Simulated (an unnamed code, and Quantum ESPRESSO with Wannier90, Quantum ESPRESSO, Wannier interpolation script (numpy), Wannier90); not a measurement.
# honeycomb GaAs sheet capped with I on both sides in the unnamed code and in Quantum ESPRESSO with Wannier90

The same cell of honeycomb GaAs sheet capped with I on both sides goes through two programs. Which numbers are robust?

Calculated with the unnamed code, and Quantum ESPRESSO with Wannier90; PBE, plane waves, spinors with spin–orbit coupling; Wannier interpolation.

## (1) The starting structure

The cell holds 4 atoms: 1 Ga, 1 As and 2 I. Its edges and angles: a = 4.245 Å, b = 4.245 Å, c = 18.790 Å, α = 90.0°, β = 90.0°, γ = 120.0°. own sheet built from covalent radii, 13 A of vacuum; start for a relaxation. Vacuum lies along c.

 

## (2) Coarse relaxation

The built sheet is only a guess, so atoms and in-plane cell are relaxed first, cheaply: no spin–orbit coupling and a coarse mesh. The height of the cell is held.

The input, input.yaml:

```yaml
crystal:
  lattice:
    - [4.244949, 0.0, 0.0]
    - [-2.122474, 3.676234, 0.0]
    - [0.0, 0.0, 18.79]
  atoms:
    - { symbol: Ga, position: [0.33333333, 0.66666667, 0.51556679] }
    - { symbol: As, position: [0.66666667, 0.33333333, 0.48363491] }
    - { symbol: I, position: [0.33333333, 0.66666667, 0.65447046] }
    - { symbol: I, position: [0.66666667, 0.33333333, 0.34632783] }
kpoints:
  mp_grid: { grid: [5, 5, 1] }
scf:
  occupations: { method: fermi_dirac, width: 0.05 }
  max_iter: 100
hamiltonian:
  xc: pbe
relax:
  adjacent_minimum: "off"
  f_tol: 0.05
  max_steps: 40
  cell: { fix: [c, alpha, beta] }
```

Launch:

```sh
> dft run input.yaml --threads 4 --pin off --max-ram 10240MiB --backend cpu --events-out ev --progress --plain --runs-dir out
```

Numbers of over 12 decimals in the logs are rounded to 6 here.

Output:

```text
Engine: dft, x86_64-unknown-linux-gnu
Pseudopotentials: kind: paw
Pseudopotential: Ga, paw, valence charge 13, recommended cutoff 420 eV (normal), Ga.paw
Pseudopotential: As, paw, valence charge 15, recommended cutoff 420 eV (normal), As.paw
Pseudopotential: I, paw, valence charge 17, recommended cutoff 420 eV (normal), I.paw
Functional definition: PBE
  parameter kappa = 0.804
[...]
cell:  # Å, volume = 300.0667 Å³
    - [4.294179, -2.9202300924381335e-7, 0]
    - [-2.147089, 3.718869, 0]
    - [0, 0, 18.79]
  atoms:
    - { symbol: Ga, position: [0.333333, 0.666667, 0.518874] }
    - { symbol: As, position: [0.666667, 0.333333, 0.481923] }
    - { symbol: I, position: [0.333333, 0.666667, 0.654090] }
    - { symbol: I, position: [0.666667, 0.333333, 0.345113] }
[key lines of the parts left out:]
SCF converged after 8 iterations
Free energy (F): -23665.911159 eV
Fermi energy:    -0.255167 eV
P = ⅓ Tr σ = 0.0131 GPa (0.131 kbar)
```

Run time: 5.7 s. Hardware: 4 threads of AMD EPYC 9R14 (Zen 4), shared host; peak memory 0.7 GiB.

The steps of the relaxation:

```csv
step,energy less that of the first step (eV),largest force component (eV/Å),pressure (GPa),volume (Å³)
1,0.0000,0.7773,0.19,293.23
2,-0.0376,0.1566,-0.01,295.95
3,-0.0419,0.1061,0.10,299.34
4,-0.0427,0.0118,0.01,300.07
5*,-0.0431,0.0118,0.01,300.07
```

Relaxation steps marked * repeat the geometry before them on a plane-wave basis chosen anew for their cell, so energy and pressure can jump there.

Forces are held to the 6 operations that the run works with; a distortion that breaks them can't arise in this run.

```csv
cell as run,before,after,change
a (Å),4.245,4.294,+1.2 %
b (Å),4.245,4.294,+1.2 %
```

The atoms that moved most (Å, along periodic axes as changes of fractional coordinates times the final cell, across vacuum about the mean position):

```csv
atom,dx,dy,dz,length
Ga1,0.000,0.000,0.062,0.062
As2,0.000,0.000,-0.032,0.032
I4,0.000,0.000,-0.023,0.023
I3,0.000,0.000,-0.007,0.007
```

## (3) Relaxation

A finer mesh and a tighter force limit carry the relaxation on; a new start also renews the basis for the changed cell.

The input, input.yaml:

```yaml
crystal:
  lattice:
    - [4.2941794659, -2.92e-07, 0.0]
    - [-2.14708948, 3.7188686519, 0.0]
    - [0.0, 0.0, 18.79]
  atoms:
    - { symbol: Ga, position: [0.3333333333, 0.6666666667, 0.5188735832] }
    - { symbol: As, position: [0.6666666667, 0.3333333333, 0.4819228181] }
    - { symbol: I, position: [0.3333333333, 0.6666666667, 0.6540901499] }
    - { symbol: I, position: [0.6666666667, 0.3333333333, 0.3451134388] }
kpoints:
  mp_grid: { grid: [7, 7, 1] }
scf:
  occupations: { method: fermi_dirac, width: 0.05 }
  max_iter: 100
hamiltonian:
  xc: pbe
relax:
  adjacent_minimum: "off"
  f_tol: 0.01
  max_steps: 60
  cell: { fix: [c, alpha, beta] }
```

Output:

```text
[...]
Crystal: 4 atoms, lattice volume = 300.067 Å³
Basis set: ecut = 420 eV, 5853 PW (Γ), exchange–correlation on 60×60×256 points (8 copies of the dense FFT grid, shifted against one another)
Bands: 38, of which v1, the nominal top of the filled ones, is band 31 counted from 1 (30 counted from 0)
Symmetry: 6 space group operations
[...]
k-points: 8 of 49 (time reversal used)
[...]
--- Relaxed structure (5 steps of the walk, 5 accepted, 1 SCFs on fresh bases) ---
[...]
cell:  # Å, volume = 298.7270 Å³
    - [4.284582, -2.913880695046197e-7, 0]
    - [-2.142291, 3.710557, 0]
    - [0, 0, 18.79]
  atoms:
    - { symbol: Ga, position: [0.333333, 0.666667, 0.519504] }
    - { symbol: As, position: [0.666667, 0.333333, 0.481475] }
    - { symbol: I, position: [0.333333, 0.666667, 0.654330] }
    - { symbol: I, position: [0.666667, 0.333333, 0.344691] }
[key lines of the parts left out:]
SCF converged after 6 iterations
Free energy (F): -23665.925276 eV
Fermi energy:    -0.189796 eV
P = ⅓ Tr σ = -0.0049 GPa (-0.049 kbar)
```

Run time: 7.1 s. Hardware: 4 threads; peak memory 0.75 GiB; 24 s of CPU time.

Step by step:

```csv
step,energy less that of the first step (eV),largest force component (eV/Å),pressure (GPa),volume (Å³)
1,0.0000,0.1055,-0.03,300.07
2,-0.0002,0.0564,-0.06,298.42
3,-0.0010,0.0335,0.00,298.90
4,-0.0010,0.0240,0.00,298.85
5,-0.0011,0.0036,0.00,298.73
6*,-0.0010,0.0036,0.00,298.73
```

Relaxation steps marked * repeat the geometry before them on a plane-wave basis chosen anew for their cell, so energy and pressure can jump there.

The run keeps the 6 symmetry operations that it works with, so distortions that break them were not tested.

```csv
cell as run,before,after,change
a (Å),4.294,4.285,-0.2 %
b (Å),4.294,4.285,-0.2 %
```

The atoms that moved most (Å, along periodic axes as changes of fractional coordinates times the final cell, across vacuum about the mean position):

```csv
atom,dx,dy,dz,length
Ga1,0.000,0.000,0.012,0.012
As2,0.000,0.000,-0.008,0.008
I4,0.000,0.000,-0.008,0.008
```

Final coordinates:

```xyz
4
Lattice="4.2846 0.0000 0.0000 -2.1423 3.7106 0.0000 0.0000 0.0000 18.7900" Properties=species:S:1:pos:R:3
Ga    0.0000    2.4737    9.7615
As    2.1423    1.2369    9.0469
I     0.0000    2.4737   12.2949
I     2.1423    1.2369    6.4767
```

## (4) Self-consistent run, the unnamed code

A spin Hall current needs spin–orbit coupling here, so the states are spinors from the start. The run fixes the density and the energy scale for the windows of the Wannier step. A path through the zone is solved too, as a test for the model.

The input, input.yaml:

```yaml
crystal:
  lattice:
    - [4.2845824183, -2.914e-07, 0.0]
    - [-2.1422909568, 3.7105573646, 0.0]
    - [0.0, 0.0, 18.79]
  atoms:
    - { symbol: Ga, position: [0.3333333333, 0.6666666667, 0.5195038732] }
    - { symbol: As, position: [0.6666666667, 0.3333333333, 0.4814745309] }
    - { symbol: I, position: [0.3333333333, 0.6666666667, 0.6543304838] }
    - { symbol: I, position: [0.6666666667, 0.3333333333, 0.3446911022] }
kpoints:
  mp_grid: { grid: [6, 6, 1] }
  band_path:
    path:
      - [0.0, 0.0, 0.0]
      - [0.5, 0.0, 0.0]
      - [0.3333333333, 0.3333333333, 0.0]
      - [0.0, 0.0, 0.0]
    npoints: 15
scf:
  occupations: { method: fermi_dirac, width: 0.05 }
  n_extra_bands: 12
  max_iter: 120
hamiltonian:
  xc: pbe
magnetization:
  noncollinear: true
  spin_orbit: true
output:
  write_bands: true
  eigenvalues: true
checkpoint:
  write: ck
```

Output:

```text
[...]
non-collinear run that drives no moment, with spin-orbit: no starting moment large enough to seed its density (crystal.atoms[].spin), no starting occupations that ask for one, no magnetisation constraint and no magnetic field, so the semilocal B_xc is pinned to zero
Crystal: 4 atoms, lattice volume = 298.727 Å³
Basis set: ecut = 420 eV, 5829 PW (Γ)
[...]
k-point 0: bands = [... 58 lower, -0.4598, -0.4598, -0.3549, -0.3549, 0.0910, 0.0910, 1.2794, 1.2794, ... 8 higher]
  k-point 1: bands = [... 58 lower, -0.7584, -0.7565, -0.2714, -0.2460, 0.8785, 0.9222, 1.4859, 1.5140, ... 8 higher]
  k-point 2: bands = [... 58 lower, -1.1236, -1.1186, -0.5427, -0.5347, 1.0627, 1.0843, 1.7139, 1.7193, ... 8 higher]
  k-point 6: bands = [... 58 lower, -1.8020, -1.6853, -1.5467, -1.4771, 1.6663, 1.7147, 3.0319, 3.1370, ... 8 higher]
[key lines of the parts left out:]
SCF converged after 9 iterations
Magnetization: |M| = 0.0000 μB,  M = (+0.0000, +0.0000, +0.0000) μB
Free energy (F): -23672.257236 eV
Fermi energy:    -0.035917 eV
```

It took 33 s on 4 threads; peak memory 2.1 GiB.

Read from the output:

- Fermi energy: -0.03592 eV
- gap, the smaller of mesh and path: 0.196 eV

The run, held to time reversal, converged; its Fermi energy lies at -0.04 eV on this program's zero.

## (5) Topological invariants

The run restarts from the converged density, follows the filled states over planes of the zone, and reads parities where the symmetry of the state allows it.

input.yaml, the sections that differ from step 4:

```yaml
kpoints:
  mp_grid: { grid: [6, 6, 1] }
checkpoint:
  read: ck
output:
  topological_invariants: true
# crystal, scf, hamiltonian, magnetization: as in step 4
```

Output:

```text
[...]
Crystal: 4 atoms, lattice volume = 298.727 Å³
Basis set: ecut = 420 eV, 5829 PW (Γ)
Bands: 74, of which v1, the nominal top of the filled ones, is band 62 counted from 1 (61 counted from 0)
Symmetry: 6 space group operations + 6 with time reversal
[...]
k-points: 7 of 36 (time reversal used)
[...]
--- Topological invariants of the lowest 62 bands, as many as the electrons (of this functional, at the state reached) ---
  two sampled axes: the sheet's index is ν = 1
  bands 62 and 63 are separated throughout the plane, as estimated from the states at the SCF's k-points
  smallest direct gap kept (no minimum is searched for): 0.2774 eV, known to 8.1e-4 eV, at k = (0.0208, 0.0417, 0.0000) in reciprocal vectors
  plane       ν
  k3 = 0      1
[key lines of the parts left out:]
Converged-ψ floor refinement (derivative, response, wavefunction or occupation consumer): ⟨swp⟩=8.0  Hψ=3812  notcnv=0
SCF converged after 3 iterations
Magnetization: |M| = 0.0000 μB,  M = (+0.0000, +0.0000, +0.0000) μB
Free energy (F): -23672.257236 eV
Fermi energy:    -0.035908 eV
```

Wall time 35 s (4 threads); peak memory 1.9 GiB.

Planes of the zone:

```csv
normal,place,result
b3,centre,ν = 1
```

The Z₂ index is 1: the filled bands are those of a quantum spin Hall system, with protected edge states across the direct gap.

## (6) The Wannier set

The dense sums are done on a tight-binding model made from this coarse mesh. The frozen window covers the Fermi energy, where the model has to be best; the outer window reaches high to give the trial orbitals states to project on.

Trial orbitals: Ga 4s, Ga 4p, As 4s, As 4p, I 5s and I 5p (32 spinor functions). The windows are counted from 0.00 eV, midway between the highest filled and the lowest empty state of the run before: outer to 11.0 eV above it, frozen to 3.1 eV.

input.yaml: that of step 5 with these lines changed.

```diff
@@ -24,2 +24,20 @@
 output:
-  topological_invariants: true
+  wannier:
+    kmesh: [4, 4, 1]
+    projections:
+      - { species: Ga, l: s, shell: 4 }
+      - { species: Ga, l: p, shell: 4 }
+      - { species: As, l: s, shell: 4 }
+      - { species: As, l: p, shell: 4 }
+      - { species: I, l: s, shell: 5 }
+      - { species: I, l: p, shell: 5 }
+    seedname: w
+    disentanglement:
+      window: [-13.55, 10.97]
+      frozen_window: [-13.55, 3.09]
+      conv_tol: 1.0e-07
+      mix: 1.0
+    minimise: true
+    conv_tol: 1.0e-05
+    max_iter: 1500
+    write_tb: true
```

Output:

```text
[...]
Crystal: 4 atoms, lattice volume = 298.727 Å³
Basis set: ecut = 420 eV, 5829 PW (Γ)
Bands: 74, of which v1, the nominal top of the filled ones, is band 62 counted from 1 (61 counted from 0)
Symmetry: 6 space group operations + 6 with time reversal
[...]
k-points: 7 of 36 (time reversal used)
Projection manifold: j_resolved (fully-relativistic pseudo-atomic orbitals)
[...]
WARN: <dir> 216 periodic images of 216 elements of H(R) lie 4.88e-4 to 1.95e-3 Å beyond their element's nearest image, near the 9.77e-4 Å window within which an element is shared among its images; whether they share it moves the interpolated H(k) by 1.9e-2 eV (Frobenius norm, root mean square over the Brillouin zone); at the model's own mesh points H(k) does not change
[key lines of the parts left out:]
SCF converged after 3 iterations
Magnetization: |M| = 0.0000 μB,  M = (+0.0000, +0.0000, +0.0000) μB
Free energy (F): -23672.257236 eV
Fermi energy:    -0.035908 eV
```

Run time: 47 s. Hardware: 4 threads; peak memory 2.1 GiB; 2.9 min of CPU time.

Numbers from this step:

```
gauge-invariant spread      : 45.01 Å²
total spread                : 53.38 Å²
line searches of the spread : 79
subspace iterations         : 36
```

The run warns that some states missed the solver's threshold; the test on the path below shows whether that reached the model.

## (7) Sums over the zone

The spin Berry curvature peaks sharply where spin–orbit coupling splits states near the Fermi energy, so the sum is repeated on finer meshes, and a temperature smooths the occupation step.

A script picks the subspace from the projections, lowers the spread by a short descent, and takes spin and orbital operators from the orthonormalised projections. Pairs of states closer than 0.02 eV are damped in the spin and orbital sums (the key broadening serves the optics alone). Meshes are rounded to multiples of the Wannier mesh, and the results are averaged over the point group, which imposes its zeros and equalities. The tops of the windows are set anew from the energies on the Wannier mesh. The cell holds 18.8 Å along the normal, vacuum included. Logs give S/cm of that cell; tables and results give the sheet's conductance, and components with a current or field along the normal have no meaning.

The input, berry.in:

```
seed = w
model = projections
fermi_energy = -0.00674
temperature = 100
threads = 4
meshes = 44 44 1  96 96 1  140 140 1
reduce_mesh = true
outer_window = -13.55 10.59
frozen_window = -13.55 3.09
subspace_iterations = 15
spread_steps = 150
start = atomic
broadening = 0.1
plane = -0.5 -0.5 -0.0  1 0 0  0 1 0
plane_points = 61
bands_file = bands.tsv
path = 0 0 0  0.5 0 0  0.33333333 0.33333333 -0  0 0 0
check_window = 1.6
```

Launch:

```sh
> python berry.py berry.in
```

Output:

```text
Wannier interpolation of Berry-phase quantities

 bands 106, functions 32, k-points 16 (4 4 1), neighbours 8
 states in the outer window: 60 to 64; frozen: 26 to 26
 subspace: Omega_I = 46.1574 A^2 after 15 iterations; least singular value of the projections 4.36e-01; spread descent 150 steps; share on the trial orbitals 0.9865
 total spread 54.6961 A^2
   n      centre (A)                     spread (A^2)
   1   -0.6716    2.8647   10.0214     2.0720
   2   -0.6716    2.8647   10.0214     2.0720
   3    0.0049    2.4732    8.9366     2.1165
   4    0.0049    2.4732    8.9366     2.1165
   5    0.6677    2.8558   10.0175     2.1138
   6    0.6677    2.8558   10.0175     2.1138
[...]
sums are averaged over 12 operations of the point group (6 with time reversal)

 bands on the path within 1.6 eV of the Fermi level: miss against the run's own, r.m.s. 11.7 meV, largest 58 meV (621 levels)
 model ready after 3 s

 anomalous Hall conductivity at the Fermi level (S/cm)
   mesh            T = 0: yz          zx          xy    |  T: yz          zx          xy       seconds   points summed
   44   44    1          0.0         0.0         0.0  |         0.0         0.0         0.0       1.1      1936
   96   96    1          0.0         0.0         0.0  |         0.0         0.0         0.0       0.6       976
  140  140    1          0.0         0.0         0.0  |         0.0         0.0         0.0       1.1      1920
 mesh 44 44 1: spin Hall z:xy x:yz y:zx     203.2       2.4     -15.4; orbital     -75.9       4.4     -74.3; Nernst   0.000   0.000   0.000
 mesh 96 96 1: spin Hall z:xy x:yz y:zx     205.9       2.4     -15.4; orbital     -76.2       4.3     -74.1; Nernst   0.000   0.000   0.000
 mesh 140 140 1: spin Hall z:xy x:yz y:zx     205.9       2.4     -15.4; orbital     -76.2       4.3     -74.1; Nernst   0.000   0.000   0.000
 largest part removed by the averaging on the shifted mesh 44 44 1 (noise of model and mesh): ahc 0, shc 1, ohc 1

 at the Fermi level, T = 100 K: states below 22.000, density of states 0.000 /eV a cell
[...]
plasma energies xx yy zz (eV):    0.002    0.002    0.000
[...]
spin Hall conductivity ((hbar/e) S/cm); rows current, columns field
   x       -10.9        0.0        0.0
             0.0       10.9        2.4
             0.0       15.4        0.0
   y         0.0       10.9       -2.4
            10.9        0.0        0.0
           -15.4        0.0        0.0
   z         0.0      205.9        0.0
          -205.9        0.0        0.0
             0.0        0.0        0.0
 orbital (atom-centred) Hall conductivity ((hbar/e) S/cm); rows current, columns field
   x        -1.0        0.0        0.0
             0.0        1.0        4.3
             0.0       74.1        0.0
   y         0.0        1.0       -4.3
             1.0        0.0        0.0
           -74.1        0.0        0.0
   z         0.0      -76.2        0.0
            76.2        0.0        0.0
             0.0        0.0        0.0
[...]
curvature map on 61 x 61 points: largest |Omega| x y z (A^2)        8.1        8.0       24.0

 done after 8 s
```

The job ended after 8.4 s (4 threads; peak memory 0.17 GiB; 16 s of CPU time).

The model follows the run's bands within 1.6 eV of the Fermi energy to 12 meV r.m.s. and 58 meV at worst, inside the 50 and 400 meV that were set as limits.

On the meshes from coarse to fine the spin Hall component z:xy at 100 K reads 0.986, 0.999 and 0.999 (hbar/e) e²/h. The last step changes it by under 1 %, so at the Fermi energy the sum has settled for this model.

T = 100 K, mesh [140, 140, 1]. Table of spin Hall conductivity, z:xy by shift of the Fermi energy, zero at the neutral filling:

shift of the Fermi energy (eV), spin Hall conductivity, z:xy ((hbar/e) e²/h) and a bar from the least value:
```
    -1.50      0.544 ###################
    -1.40      0.613 ####################
    -1.30      0.598 ####################
    -1.20      0.714 #######################
    -1.10      0.707 #######################
    -1.00      0.627 #####################
    -0.90      0.526 ##################
    -0.80      0.402 ###############
    -0.65      0.180 #########
    -0.55      0.241 ###########
    -0.45      0.695 ######################
    -0.35      0.597 ####################
    -0.25      0.389 ###############
    -0.15      0.548 ###################
    -0.05      0.998 ##############################
     0.00      0.999 ##############################
     0.05      0.999 ##############################
     0.15      0.702 #######################
     0.25      0.275 ############
     0.35      0.077 #######
     0.45     -0.009 #####
     0.55     -0.056 ###
     0.65     -0.107 ##
     0.80     -0.149 #
     0.90     -0.194 
     1.00     -0.125 ##
     1.10      0.184 ##########
     1.20      0.360 ##############
     1.30      0.425 ################
     1.40      0.435 ################
     1.50      0.265 ############
```

(Part 1 of 2 ends here.)

[Logs and program files are shortened in this print: banners, set-up blocks, solver, clock and traceback lines can be left out without a mark of their own.]

[Logs are printed without paths, hosts, clocks, repeated set-up lines and the standing remarks that a program may print on its own settings, such as how far it seeks lower states.]

[Hosts, paths, dates, database ids (printed as entryN), source tags and the programs' standing remarks are cut or masked in the printed files.]

[Where a cell is said to come from a database of computed structures, the database is the Materials Project.]

[Lattice constants of own cells that a recipe calls measured were typed without a cited source.]

[This study's Quantum ESPRESSO runs used version 7.5.]
